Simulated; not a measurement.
## Current against voltage: C3, between Au atomic chains

Aim: the current at finite bias, with the potential solved under it.

Method: DFT PBE, plane waves, PAW; relaxation of a junction, electrodes held but for their tips, in the first sound run; inputs show where later runs differ.

### Step 1. The structure

The cell holds 35 atoms: 32 Au and 3 C. Its edges and angles: a = 6.000 Å, b = 6.000 Å, c = 98.543 Å, α = 90.0°, β = 90.0°, γ = 90.0°. Electrodes: Au atomic chain; the apex atoms were set 6.543 Å apart. Regions: lower lead, 16 atoms (16 Au); bridge, 3 atoms (3 C); upper lead, 16 atoms (16 Au). Vacuum lies along a, b and c.

### Step 2. Relaxation of the scattering region

The bridge and the electrodes' tips relax, while 28 atoms stay at the lead's spacing, so that the ends still repeat as a lead. The cutoff is set under the files' recommended one to save time.

input.yaml

```yaml
crystal:
  lattice:
    - [6.0, 0.0, 0.0]
    - [0.0, 6.0, 0.0]
    - [0.0, 0.0, 98.5432]
  atoms:
    - { symbol: Au, position: [0.5, 0.5, 0.0] }
    - { symbol: Au, position: [0.5, 0.5, 0.026384367] }
    - { symbol: Au, position: [0.5, 0.5, 0.052768735] }
    - { symbol: Au, position: [0.5, 0.5, 0.079153102] }
    - { symbol: Au, position: [0.5, 0.5, 0.10553747] }
    - { symbol: Au, position: [0.5, 0.5, 0.131921837] }
    - { symbol: Au, position: [0.5, 0.5, 0.158306205] }
    - { symbol: Au, position: [0.5, 0.5, 0.184690572] }
    - { symbol: Au, position: [0.5, 0.5, 0.21107494] }
    - { symbol: Au, position: [0.5, 0.5, 0.237459307] }
    - { symbol: Au, position: [0.5, 0.5, 0.263843675] }
    - { symbol: Au, position: [0.5, 0.5, 0.290228042] }
    - { symbol: Au, position: [0.5, 0.5, 0.31661241] }
    - { symbol: Au, position: [0.5, 0.5, 0.342996777] }
    - { symbol: Au, position: [0.5, 0.5, 0.369381145] }
    - { symbol: Au, position: [0.5, 0.5, 0.395765512] }
    - { symbol: C, position: [0.5, 0.5, 0.415772981], spin: 0.4 }
    - { symbol: C, position: [0.5, 0.5, 0.428965165], spin: 0.4 }
    - { symbol: C, position: [0.5, 0.5, 0.442157348], spin: 0.4 }
    - { symbol: Au, position: [0.5, 0.5, 0.462164817] }
    - { symbol: Au, position: [0.5, 0.5, 0.488549185] }
    - { symbol: Au, position: [0.5, 0.5, 0.514933552] }
    - { symbol: Au, position: [0.5, 0.5, 0.541317919] }
    - { symbol: Au, position: [0.5, 0.5, 0.567702287] }
    - { symbol: Au, position: [0.5, 0.5, 0.594086654] }
    - { symbol: Au, position: [0.5, 0.5, 0.620471022] }
    - { symbol: Au, position: [0.5, 0.5, 0.646855389] }
    - { symbol: Au, position: [0.5, 0.5, 0.673239757] }
    - { symbol: Au, position: [0.5, 0.5, 0.699624124] }
    - { symbol: Au, position: [0.5, 0.5, 0.726008492] }
    - { symbol: Au, position: [0.5, 0.5, 0.752392859] }
    - { symbol: Au, position: [0.5, 0.5, 0.778777227] }
    - { symbol: Au, position: [0.5, 0.5, 0.805161594] }
    - { symbol: Au, position: [0.5, 0.5, 0.831545962] }
    - { symbol: Au, position: [0.5, 0.5, 0.857930329] }
magnetization:
  spin_polarized: true
kpoints:
  mp_grid: { grid: [1, 1, 1] }
scf:
  occupations: { method: fermi_dirac, width: 0.1 }
hamiltonian:
  xc: pbe
relax:
  constraints:
    - { sites: [0, 1, 2, 3, 4, 5, 6, 7, 8, 9, 10, 11, 12, 13, 21, 22, 23, 24, 25, 26, 27, 28, 29, 30, 31, 32, 33, 34] }
  f_tol: 0.07
  max_steps: 30
basis:
  ecutwfc: "340 eV"
```

The run is started by

```bash
$ dft run input.yaml --threads 4 --pin off --max-ram 16384MiB --backend cpu --events-out ev --progress --plain --runs-dir out
```

Numbers of over 12 decimals in the logs are rounded to 6 here.

What it wrote:

```text
Warning: basis.ecutwfc = 340 eV is below the records' recommended 420 eV, and the density's cutoff is lower with it unless basis.ecutrho_ratio is high enough to keep the records' density cutoff: compare with a run at a higher cutoff
Engine: dft, aarch64-unknown-linux-gnu
Pseudopotentials: kind: paw
Pseudopotential: Au, paw, valence charge 19, recommended cutoff 420 eV (normal), Au.paw
Pseudopotential: C, paw, valence charge 4, recommended cutoff 420 eV (normal), C.paw
Functional definition: PBE
  parameter kappa = 0.804
  parameter beta = 0.066725
  exchange = pbe_x(kappa = kappa, mu = beta*pi^2/3)
  correlation = pbe_c(beta = beta)
Crystal: 35 atoms, lattice volume = 3547.555 Å³
Basis set: ecut = 340 eV, 50293 PW (Γ), exchange–correlation on 80×80×1200 points (8 copies of the dense FFT grid, shifted against one another)
Bands: 373, of which v1, the nominal top of the filled ones, is band 310 counted from 1 (309 counted from 0)
Symmetry: 16 space group operations
Space group: P4/mmm (ITA 123), of the structure as read, at distance tolerance 1.5e-4 Å
Magnetic group: BNS 123.339 (UNI 999), of the structure as read, at distance tolerance 1.5e-4 Å
k-points: 1
Non-local potential: Au, projectors of the file, l = 0: 3, l = 1: 2, l = 2: 2, l = 3: 1
Non-local potential: C, projectors of the file, l = 0: 2, l = 1: 2, l = 2: 1
PAW form: soft (Blöchl's): semilocal exchange-correlation on the pseudo side does not see the compensation charge
PAW one-centre angular grid: Au, 590 points (default); XC on 64 Gauss nodes
PAW one-centre angular grid: C, 110 points (default); XC on 64 Gauss nodes
Initial density: superposition of atomic densities (neutral atoms: chi_scale 0, normalization atom)
Starting moments: Σ|m| = 1.2 μB on 3 of 35 sites
Initial wavefunctions: pseudopotential atomic-orbital guess
Functional: x = pbe(κ = 0.804, μ = 0.219515), c = pbe(β = 0.066725)
SCF iter   1: F=—  HF=-421491.823256 eV  |F-HF|=—  |Δ(HF+E_count)|=         —  Δρ=1.68e-2 (↑1.48e-2 ↓1.68e-2)  dr2=8.00e1  dr2_m=1.10e-1  M=0.579 μB ∫|m|=0.737 μB  β_m=0.30  ethr=3.10e-3  ⟨swp⟩=6.0  Hψ=2922  notcnv=0  defer=4
preconditioner: auto → none  [metal: Δε(μ)=0.006 eV  Ē_g=6.108 eV  σ=0.100 eV  W_gap=0.02  n_scr=462 (ndim 8)  ℏωp=11.9 eV  f_vac=0.650  D(μ)=59.96/eV (n_scr^D=342)  sad-step TF]
SCF iter   2: F=—  HF=-421484.155553 eV  |F-HF|=—  |Δ(HF+E_count)|=    7.67e0  Δρ=7.06e-3 (↑6.78e-3 ↓7.06e-3)  dr2=1.11e1  dr2_m=9.36e-2  M=0.037 μB ∫|m|=0.326 μB  β_m=0.30  ethr=3.10e-3  ⟨swp⟩=2.5  Hψ=1256  notcnv=0  defer=80
preconditioner: auto → Resta (q_TF=auto, 2.040 Å⁻¹)  ε∞=4.4  [insulator: Δε(μ)=0.307 eV  Ē_g=6.416 eV  σ=0.100 eV  W_gap=0.63  n_scr=462 (ndim 8)  ℏωp=11.9 eV  f_vac=0.652  D(μ)=40.82/eV (n_scr^D=168)  ε∞_Penn≈4.4  vacuum switching on, ρ_ref=3.0e-3 e/Å³]
spin=Collinear: Resta preconditioning applied to the charge; magnetization (m = ρ↑ − ρ↓) channel mixes plain (no charge-response kernel on spin).
SCF iter   3: F=—  HF=-421488.751070 eV  |F-HF|=—  |Δ(HF+E_count)|=    4.60e0  Δρ=1.40e-2 (↑1.27e-2 ↓1.40e-2)  dr2=6.71e2  dr2_m=5.62e-2  M=0.047 μB ∫|m|=0.139 μB  β_m=0.30  ethr=1.80e-3  ⟨swp⟩=3.0  Hψ=1266  notcnv=0  defer=92
SCF iter   4: F=—  HF=-421485.020427 eV  |F-HF|=—  |Δ(HF+E_count)|=    3.73e0  Δρ=5.77e-3 (↑5.76e-3 ↓5.77e-3)  dr2=8.89e1  dr2_m=2.05e-2  M=0.041 μB ∫|m|=0.229 μB  β_m=0.30  ethr=1.80e-3  ⟨swp⟩=3.0  Hψ=894  notcnv=0  defer=86
SCF iter   5: F=—  HF=-421483.976158 eV  |F-HF|=—  |Δ(HF+E_count)|=    1.04e0  Δρ=5.26e-3 (↑5.26e-3 ↓4.93e-3)  dr2=2.68e2  dr2_m=1.53e-2  M=0.007 μB ∫|m|=0.129 μB  β_m=0.30  ethr=1.80e-3  ⟨swp⟩=3.0  Hψ=875  notcnv=0  defer=94
SCF iter   6: F=—  HF=-421503.749150 eV  |F-HF|=—  |Δ(HF+E_count)|=    1.98e1  Δρ=2.01e-2 (↑1.98e-2 ↓2.01e-2)  dr2=5.54e3  dr2_m=9.37e-3  M=0.006 μB ∫|m|=0.062 μB  β_m=0.30  ethr=1.80e-3  ⟨swp⟩=3.5  Hψ=895  notcnv=0  defer=88
SCF iter   7: F=—  HF=-421490.781946 eV  |F-HF|=—  |Δ(HF+E_count)|=    1.30e1  Δρ=1.18e-2 (↑1.18e-2 ↓1.17e-2)  dr2=3.82e2  dr2_m=4.31e-3  M=0.007 μB ∫|m|=0.059 μB  β_m=0.30  ethr=1.80e-3  ⟨swp⟩=3.0  Hψ=922  notcnv=0  defer=72
SCF iter   8: F=—  HF=-421483.426211 eV  |F-HF|=—  |Δ(HF+E_count)|=    7.36e0  Δρ=3.70e-3 (↑3.70e-3 ↓3.47e-3)  dr2=2.53e1  dr2_m=2.21e-3  M=0.008 μB ∫|m|=0.055 μB  β_m=0.30  ethr=1.80e-3  ⟨swp⟩=3.0  Hψ=890  notcnv=0  defer=90
SCF iter   9: F=—  HF=-421483.100888 eV  |F-HF|=—  |Δ(HF+E_count)|=   3.25e-1  Δρ=3.14e-3 (↑3.14e-3 ↓2.94e-3)  dr2=1.14e1  dr2_m=1.25e-3  M=0.006 μB ∫|m|=0.044 μB  β_m=0.30  ethr=1.80e-3  ⟨swp⟩=1.0  Hψ=858  notcnv=0  defer=90
SCF iter  10: F=—  HF=-421482.630106 eV  |F-HF|=—  |Δ(HF+E_count)|=   4.71e-1  Δρ=2.04e-3 (↑2.04e-3 ↓1.94e-3)  dr2=1.49e1  dr2_m=6.20e-4  M=0.004 μB ∫|m|=0.044 μB  β_m=0.30  ethr=1.80e-3  ⟨swp⟩=2.0  Hψ=666  notcnv=0  defer=90
SCF iter  11: F=—  HF=-421482.408222 eV  |F-HF|=—  |Δ(HF+E_count)|=   2.22e-1  Δρ=1.33e-3 (↑1.31e-3 ↓1.33e-3)  dr2=3.26e0  dr2_m=2.08e-4  M=0.014 μB ∫|m|=0.051 μB  β_m=0.30  ethr=1.80e-3  ⟨swp⟩=1.0  Hψ=858  notcnv=0  defer=94
Mixer restart at iter 11: flushing history
spin-set hold released at iteration 11 (site moments contracting): the magnetisation degrees of freedom join the quasi-Newton model from the next iteration; the mixer history was flushed
SCF iter  12: F=—  HF=-421491.523014 eV  |F-HF|=—  |Δ(HF+E_count)|=    9.11e0  Δρ=1.10e-2 (↑1.09e-2 ↓1.10e-2)  dr2=1.60e3  dr2_m=3.50e-4  M=0.001 μB ∫|m|=0.018 μB  β_m=0.05  ethr=5.26e-4  ⟨swp⟩=4.0  Hψ=1746  notcnv=0  defer=92  recentre
SCF iter  13: F=—  HF=-421482.499339 eV  |F-HF|=—  |Δ(HF+E_count)|=    9.02e0  Δρ=1.84e-3 (↑1.84e-3 ↓1.83e-3)  dr2=4.61e1  dr2_m=2.43e-4  M=0.008 μB ∫|m|=0.046 μB  β_m=0.03  ethr=5.26e-4  ⟨swp⟩=3.0  Hψ=878  notcnv=0  defer=84
SCF iter  14: F=—  HF=-421482.388380 eV  |F-HF|=—  |Δ(HF+E_count)|=   1.11e-1  Δρ=1.01e-3 (↑1.01e-3 ↓9.79e-4)  dr2=6.73e0  dr2_m=2.46e-4  M=0.008 μB ∫|m|=0.043 μB  β_m=0.05  ethr=5.26e-4  ⟨swp⟩=1.0  Hψ=858  notcnv=0  defer=85
SCF iter  15: F=—  HF=-421482.361423 eV  |F-HF|=—  |Δ(HF+E_count)|=   2.70e-2  Δρ=7.20e-4 (↑7.20e-4 ↓6.97e-4)  dr2=4.30e-1  dr2_m=1.92e-4  M=0.011 μB ∫|m|=0.042 μB  β_m=0.09  ethr=5.26e-4  ⟨swp⟩=1.0  Hψ=652  notcnv=0  defer=85
SCF iter  16: F=—  HF=-421482.365405 eV  |F-HF|=—  |Δ(HF+E_count)|=   3.98e-3  Δρ=8.18e-4 (↑8.18e-4 ↓8.13e-4)  dr2=9.97e-1  dr2_m=1.59e-4  M=0.013 μB ∫|m|=0.044 μB  β_m=0.13  ethr=6.93e-5  ⟨swp⟩=1.0  Hψ=652  notcnv=0  defer=85  recentre
SCF iter  17: F=—  HF=-421482.360175 eV  |F-HF|=—  |Δ(HF+E_count)|=   5.23e-3  Δρ=7.26e-4 (↑7.05e-4 ↓7.26e-4)  dr2=1.15e0  dr2_m=1.17e-4  M=0.017 μB ∫|m|=0.047 μB  β_m=0.06  ethr=6.93e-5  ⟨swp⟩=1.0  Hψ=652  notcnv=0  defer=85
[...]
SCF iter  34: F=—  HF=-421482.609293 eV  |F-HF|=—  |Δ(HF+E_count)|=   4.14e-5  Δρ=6.56e-6 (↑6.56e-6 ↓5.18e-6)  dr2=7.29e-5  dr2_m=3.90e-7  M=0.002 μB ∫|m|=0.005 μB  β_m=0.13  ethr=4.24e-9  ⟨swp⟩=2.0  Hψ=972  notcnv=0  defer=91  recentre
SCF iter  35: F=—  HF=-421482.609289 eV  |F-HF|=—  |Δ(HF+E_count)|=   4.03e-6  Δρ=4.71e-6 (↑4.41e-6 ↓4.71e-6)  dr2=4.35e-5  dr2_m=3.06e-7  M=0.002 μB ∫|m|=0.004 μB  β_m=0.11  ethr=4.24e-9  ⟨swp⟩=1.0  Hψ=652  notcnv=0  defer=91
SCF iter  36: F=—  HF=-421482.609308 eV  |F-HF|=—  |Δ(HF+E_count)|=   1.93e-5  Δρ=4.14e-6 (↑3.76e-6 ↓4.14e-6)  dr2=4.76e-5  dr2_m=2.36e-7  M=0.001 μB ∫|m|=0.004 μB  β_m=0.09  ethr=4.24e-9  ⟨swp⟩=2.0  Hψ=663  notcnv=0  defer=91
SCF iter  37: F=—  HF=-421482.609311 eV  |F-HF|=—  |Δ(HF+E_count)|=   2.99e-6  Δρ=3.28e-6 (↑3.28e-6 ↓3.26e-6)  dr2=1.11e-6  dr2_m=1.96e-7  M=0.001 μB ∫|m|=0.004 μB  β_m=0.14  ethr=4.24e-9  ⟨swp⟩=1.0  Hψ=652  notcnv=0  defer=91
SCF iter  38: F=—  HF=-421482.609320 eV  |F-HF|=—  |Δ(HF+E_count)|=   8.21e-6  Δρ=2.77e-6 (↑2.77e-6 ↓2.64e-6)  dr2=3.29e-6  dr2_m=1.45e-7  M=0.001 μB ∫|m|=0.003 μB  β_m=0.14  ethr=1.80e-10  ⟨swp⟩=2.0  Hψ=1020  notcnv=0  defer=91
SCF iter  39: F=—  HF=-421482.609324 eV  |F-HF|=—  |Δ(HF+E_count)|=   4.22e-6  Δρ=1.99e-6 (↑1.80e-6 ↓1.99e-6)  dr2=3.86e-6  dr2_m=8.13e-8  M=0.001 μB ∫|m|=0.002 μB  β_m=0.14  ethr=1.80e-10  ⟨swp⟩=2.0  Hψ=1024  notcnv=0  defer=91
SCF iter  40: F=—  HF=-421482.609322 eV  |F-HF|=—  |Δ(HF+E_count)|=   2.26e-6  Δρ=1.52e-6 (↑1.52e-6 ↓1.08e-6)  dr2=7.62e-6  dr2_m=2.71e-8  M=0.000 μB ∫|m|=0.001 μB  β_m=0.10  ethr=1.80e-10  ⟨swp⟩=3.0  Hψ=1028  notcnv=0  defer=91
SCF iter  41: F=—  HF=-421482.609321 eV  |F-HF|=—  |Δ(HF+E_count)|=   3.58e-7  Δρ=1.19e-6 (↑1.04e-6 ↓1.19e-6)  dr2=8.15e-7  dr2_m=1.80e-8  M=0.000 μB ∫|m|=0.001 μB  β_m=0.10  ethr=1.80e-10  ⟨swp⟩=2.0  Hψ=691  notcnv=0  defer=91
iter 42 did not close the SCF: its close was put off for a magnetic moment that had not settled (scf_convergence_deferred on its scf_iter line)
SCF iter  42: F=-421482.609326 eV  HF=-421482.609323 eV  |F-HF|=3.71e-6  |Δ(HF+E_count)|=   1.33e-6  Δρ=8.61e-7 (↑7.54e-7 ↓8.61e-7)  dr2=7.42e-8  dr2_m=9.07e-9  M=0.000 μB ∫|m|=0.001 μB  β_m=0.16  ethr=1.61e-11  ⟨swp⟩=1.0  Hψ=1450  notcnv=0
SCF iter  43: F=—  HF=-421482.609324 eV  |F-HF|=—  |Δ(HF+E_count)|=   1.94e-6  Δρ=6.03e-7 (↑6.03e-7 ↓6.03e-7)  dr2=1.40e-7  dr2_m=3.70e-9  M=0.000 μB ∫|m|=0.000 μB  β_m=0.28  ethr=1.20e-11  ⟨swp⟩=3.0  Hψ=1032  notcnv=0  defer=90
SCF iter  44: F=—  HF=-421482.609326 eV  |F-HF|=—  |Δ(HF+E_count)|=   1.11e-6  Δρ=5.97e-7 (↑5.77e-7 ↓5.97e-7)  dr2=6.59e-7  dr2_m=1.55e-9  M=0.000 μB ∫|m|=0.000 μB  β_m=0.19  ethr=1.20e-11  ⟨swp⟩=2.0  Hψ=1020  notcnv=0  defer=90  recentre
SCF iter  45: F=—  HF=-421482.609326 eV  |F-HF|=—  |Δ(HF+E_count)|=   1.18e-7  Δρ=5.51e-7 (↑4.76e-7 ↓5.51e-7)  dr2=6.53e-7  dr2_m=1.42e-9  M=0.000 μB ∫|m|=0.000 μB  β_m=0.13  ethr=1.20e-11  ⟨swp⟩=2.0  Hψ=690  notcnv=0  defer=90
SCF iter  46: F=—  HF=-421482.609326 eV  |F-HF|=—  |Δ(HF+E_count)|=   5.36e-7  Δρ=9.04e-7 (↑9.04e-7 ↓8.88e-7)  dr2=1.24e-5  dr2_m=4.23e-10  M=0.000 μB ∫|m|=0.000 μB  β_m=0.08  ethr=1.20e-11  ⟨swp⟩=2.0  Hψ=1020  notcnv=0  defer=90  recentre
SCF iter  47: F=-421482.609326 eV  HF=-421482.609326 eV  |F-HF|=2.94e-8  |Δ(HF+E_count)|=   6.94e-8  Δρ=1.55e-7 (↑1.44e-7 ↓1.55e-7)  dr2=4.37e-8  dr2_m=8.87e-11  M=0.000 μB ∫|m|=0.000 μB  ethr=1.20e-11  ⟨swp⟩=1.0  Hψ=1450  notcnv=0
SCF 1 converged in 47 iterations: F = -421482.609326 eV  dr2 = 4.37e-8
  greatest PAW one-centre occupation: 1.001 electrons in one spin orbital (limit 2), on the Au atom at site 15 (counted from 0), in its partial waves of l = 0
iteration 47: the least curvature of the free energy that was read at this close is 0.535 (0.694 in the run's own bands): not negative
SCF converged after 20 iterations
Magnetization: 0.0001 μB (310.0000 up, 310.0000 down)
Absolute magnetization: 0.0002 μB (∫|ρ↑−ρ↓|, with the PAW one-centre terms)
Spin contamination: 0.0000 ħ² per cell (⟨S²⟩ above its minimum at these occupations)
Per-site moments (μB) at R_I (Å): [(2.8082403721995258e-9, 1.072500), (-6.149433088197296e-9, 1.072500), (1.5973060174071375e-8, 1.072500), (-2.114007340375224e-8, 1.072500), (2.5720791731553993e-8, 1.072500), (-4.58651333438054e-8, 1.072500), (6.837481834733411e-10, 1.072500), (-6.003780455385833e-8, 1.072500), (-1.3705234275550844e-7, 1.072500), (-1.387283183880944e-7, 1.072500), (-6.059841086852502e-7, 1.072500),  [...]
Free energy (F): -421482.609326 eV
Harris-Foulkes:  -421482.609326 eV  (|F-HF|=5.68e-8)
Internal energy: -421481.239774 eV  (E = F + TS)
E sigma→0 (E₀):  -421481.924550 eV
Entropy (-TS):   -1.369553 eV (-39.130 meV/atom)
Fermi energy:    -2.336752 eV
--- Per-component energies (eV) ---
  E_band       = -19182.576305
  E_kinetic    = 19623.020512
  E_local      = -332785.744800  (includes V_loc(G=0)·N_el)
  E_nonlocal   = 2471.763753
  E_hartree    = 156018.220744
  E_xc         = -7365.022456
  E_vxc        = -8873.093952  (∫ρ·V_xc dr)
  E_paw        = -310942.165544  (= ΣΔE_a)
  E_vpaw       = -11655.207936  (= ΣTr[D̂ρ^β])
  E_aug_tail   = 0.118334  (compensation charges beyond the density's cutoff)
  E_ewald      = 51498.569682
  E_smearing   = -1.369553  (= −TS)
  E_closure    = -0.000000  (closes the sum)
  Σ components = -421482.609326   (vs F -421482.609326, Δ=0.00e0)
--- Forces (eV/Å), atoms counted from 1 ---
  atom   1  Au     0.00000000     0.00000000     0.46369199
  atom   2  Au    -0.00000000     0.00000000    -0.41474033
  atom   3  Au     0.00000000     0.00000000     0.10789605
  atom   4  Au     0.00000000     0.00000000    -0.01338057
  atom   5  Au     0.00000000     0.00000000    -0.01999759
[...]
atom  24  Au     0.00000000     0.00000000     0.09515264
  atom  25  Au     0.00000000     0.00000000    -0.01967810
  atom  26  Au     0.00000000    -0.00000000    -0.00838651
  atom  27  Au    -0.00000000     0.00000000     0.02493693
  atom  28  Au    -0.00000000     0.00000000    -0.03902048
  atom  29  Au     0.00000000    -0.00000000     0.04191493
  atom  30  Au    -0.00000000     0.00000000    -0.03275682
  atom  31  Au     0.00000000     0.00000000     0.01999759
  atom  32  Au     0.00000000     0.00000000     0.01338057
  atom  33  Au     0.00000000     0.00000000    -0.10789605
  atom  34  Au    -0.00000000     0.00000000     0.41474033
  atom  35  Au    -0.00000000     0.00000000    -0.46369199
  max |Σ_I F_I| component: 5.55e-17 eV/Å
--- Relaxed structure (4 steps of the walk, 4 accepted, 0 SCFs on fresh bases) ---
  F+E_penalty+E_count = -421482.60932624 eV   max|allowed force component| = 1.040e-3 eV/Å
  atoms:
    - { symbol: Au, position: [0.5, 0.5, 4.285714709704815e-11] }
    - { symbol: Au, position: [0.5, 0.5, 0.026384] }
    - { symbol: Au, position: [0.5, 0.5, 0.052769] }
    - { symbol: Au, position: [0.5, 0.5, 0.079153] }
    - { symbol: Au, position: [0.5, 0.5, 0.105537] }
    - { symbol: Au, position: [0.5, 0.5, 0.131922] }
    - { symbol: Au, position: [0.5, 0.5, 0.158306] }
    - { symbol: Au, position: [0.5, 0.5, 0.184691] }
[...]
- { symbol: C, position: [0.5, 0.5, 0.415865] }
    - { symbol: C, position: [0.5, 0.5, 0.428965] }
    - { symbol: C, position: [0.5, 0.5, 0.442065] }
[...]
- { symbol: Au, position: [0.5, 0.5, 0.567702] }
    - { symbol: Au, position: [0.5, 0.5, 0.594087] }
    - { symbol: Au, position: [0.5, 0.5, 0.620471] }
    - { symbol: Au, position: [0.5, 0.5, 0.646855] }
    - { symbol: Au, position: [0.5, 0.5, 0.673240] }
    - { symbol: Au, position: [0.5, 0.5, 0.699624] }
    - { symbol: Au, position: [0.5, 0.5, 0.726008] }
    - { symbol: Au, position: [0.5, 0.5, 0.752393] }
    - { symbol: Au, position: [0.5, 0.5, 0.778777] }
    - { symbol: Au, position: [0.5, 0.5, 0.805162] }
    - { symbol: Au, position: [0.5, 0.5, 0.831546] }
    - { symbol: Au, position: [0.5, 0.5, 0.857930] }
```

It took 16 min on 4 threads of Arm Neoverse V1, shared host; peak memory 4.8 GiB; 64 min of CPU time.

Relaxation path:

```
step  energy less that of the first step (eV)  largest force component (eV/Å)
   1                                   0.0000                          0.9934
   2                                  -0.1716                          0.7841
   3                                  -0.1945                          0.1350
   4                                  -0.1953                          0.0010
   4                                  -0.1953                          0.0010
```

Forces are held to the 16 operations that the run works with; a distortion that breaks them can't arise in this run.

The atoms that moved most (Å):

```
atom     dx     dy      dz  length
Au21  0.000  0.000  -0.134   0.134
Au15  0.000  0.000   0.134   0.134
Au16  0.000  0.000   0.090   0.090
Au20  0.000  0.000  -0.090   0.090
 C17  0.000  0.000   0.009   0.009
 C19  0.000  0.000  -0.009   0.009
```

Final coordinates:

```xyz
35
Lattice="6.0000 0.0000 0.0000 0.0000 6.0000 0.0000 0.0000 0.0000 98.5432" Properties=species:S:1:pos:R:3
Au    3.0000    3.0000    0.0000
Au    3.0000    3.0000    2.6000
Au    3.0000    3.0000    5.2000
Au    3.0000    3.0000    7.8000
Au    3.0000    3.0000   10.4000
Au    3.0000    3.0000   13.0000
Au    3.0000    3.0000   15.6000
Au    3.0000    3.0000   18.2000
Au    3.0000    3.0000   20.8000
Au    3.0000    3.0000   23.4000
Au    3.0000    3.0000   26.0000
Au    3.0000    3.0000   28.6000
Au    3.0000    3.0000   31.2000
Au    3.0000    3.0000   33.8000
Au    3.0000    3.0000   36.5336
Au    3.0000    3.0000   39.0895
C     3.0000    3.0000   40.9807
C     3.0000    3.0000   42.2716
C     3.0000    3.0000   43.5625
Au    3.0000    3.0000   45.4537
Au    3.0000    3.0000   48.0096
Au    3.0000    3.0000   50.7432
Au    3.0000    3.0000   53.3432
Au    3.0000    3.0000   55.9432
Au    3.0000    3.0000   58.5432
Au    3.0000    3.0000   61.1432
Au    3.0000    3.0000   63.7432
Au    3.0000    3.0000   66.3432
Au    3.0000    3.0000   68.9432
Au    3.0000    3.0000   71.5432
Au    3.0000    3.0000   74.1432
Au    3.0000    3.0000   76.7432
Au    3.0000    3.0000   79.3432
Au    3.0000    3.0000   81.9432
Au    3.0000    3.0000   84.5432
```

This step gave:

```
energy at zero smearing : -421481.9245 eV
```

The largest force component on a free atom ends at 0.001 eV/Å, under the limit of 0.07. The apex atoms end 6.36 Å apart, and their nearest bridge atoms lie at 1.89 Å (Au–C) and 1.89 Å (Au–C).

(Part 1 of 3 ends here.)

[Logs are printed without paths, hosts, clocks, repeated set-up lines and the standing remarks that a program may print on its own settings, such as how far it seeks lower states.]

[Hosts, paths, dates, database ids (printed as entryN), source tags and the programs' standing remarks are cut or masked in the printed files.]
